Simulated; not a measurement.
Computed results, one entry a study.

```xyz
4
Lattice="3.952 0.000 0.000 -1.976 3.423 0.000 0.000 0.000 34.100" Properties=species:S:1:pos:R:3 subject="InSe monolayer: from the cell to its phonons" method="DFT LDA, scalar-relativistic, plane waves, PAW" program="unnamed code" settings_of_one_run="cutoff 420 eV, 9×9×1 k-mesh, 3×3×1 q-mesh, fixed occupations" cost="4 runs, 24 min in all on 8 threads of Arm Neoverse V1, shared host (the runs of this entry)" notes="Values taken over the cell’s volume include its vacuum. The program’s warnings: phonon interpolation lacks quadrupole term, symmetry narrowed by fft grid and vibrations at or below zero. In a sheet or slab the interpolated bending branch near Γ is rough, since the rotational sum rule isn’t imposed. The starting cell was built on a prototype and not taken from a measurement. These are harmonic frequencies at zero temperature: anharmonic shifts, linewidths and thermal expansion are left out." space_group_after_relaxation_within_0p01_a="P-6m2" area_per_atom="3.38 Å²" gap_on_the_k_mesh="1.67 eV" highest_optical_mode_at_the_zone_centre_no_lo_to_term="232 cm⁻¹" lowest_optical_zone_centre_mode="37.2 cm⁻¹" largest_born_charge_third_of_the_trace="1.61 e" lowest_mode_on_the_q_mesh_acoustic_modes_at_gamma_apart="37.2 cm⁻¹" highest_frequency_on_the_path_or_at_a_solved_wavevector="232 cm⁻¹" imaginary_modes_on_the_3x3x1_q_mesh="none"
In    0.000    2.282   12.369
In    0.000    2.282    9.631
Se    1.976    1.141   13.644
Se    1.976    1.141    8.356
```

[Logs are printed without paths, hosts, clocks, repeated set-up lines and the standing remarks that a program may print on its own settings, such as how far it seeks lower states.]

[Hosts, paths, dates, database ids (printed as entryN), source tags and the programs' standing remarks are cut or masked in the printed files.]
